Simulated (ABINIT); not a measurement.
An input for ABINIT 10.8.3 (AlGaP2 (zincblende [001] superlattice) (P-4m2)):

The structure was built from a prototype and need not be the compound's stable phase.

```
acell 3*1.0 Angstrom
rprim 
  3.831797478269 -0.000000000000 -0.000000000000
  -0.000000000000 3.831797478269 0.000000000000
  -0.000000000000 0.000000000000 5.404841216857
ntypat 3
znucl 31 15 13
natom 4
typat 1 2 3 2
xred 
  0.000000000000 0.000000000000 0.125000000000
  0.500000000000 0.000000000000 0.374249172141
  0.500000000000 0.500000000000 0.625000000000
  0.000000000000 0.500000000000 0.875750827859
pp_dirpath "pseudos"
pseudos "Ga.upf, P.upf, Al.upf"
ecut 45
ngkpt 4 4 4
nshiftk 1
shiftk 0 0 0
kptopt 1
chksymbreak 0
iscf -2
irdden 1
istwfk *1
nband 246
nbdbuf 22
tolwfr 1e-09
nstep 60
prtvol 0
indata_prefix "in"
outdata_prefix "out"
tmpdata_prefix "tmp"
```

```sh
OMP_NUM_THREADS=1 mpirun -n 4 abinit run.abi > log
```

**Question.** How long will it take on 4 MPI ranks of Arm Neoverse V2, shared host, and how much memory?

It took 6.7 min; on shared hardware allow 3.4 min to 13 min. Peak host memory was 0.91 GiB.

[Paths, hosts, dates, memory and timing lines, banners, echoed tables and standing remarks are left out of the program output.]

[Logs are printed without paths, hosts, clocks, repeated set-up lines and the standing remarks that a program may print on its own settings, such as how far it seeks lower states.]

[Runs of the session that timed out or met a known fault of the program may be left out.]

[Hosts, paths, dates, database ids (printed as entryN), source tags and the programs' standing remarks are cut or masked in the printed files.]

[G0W0 gaps are taken among the corrected bands and points alone; a level outside them can change the order at an edge.]

[Where the unnamed code stands beside ABINIT at settings called matched, ABINIT's density can come from a denser mesh and the files from another edition; pairs whose starting gaps differed by over 0.03 eV were left out, so agreement reads better than it is.]
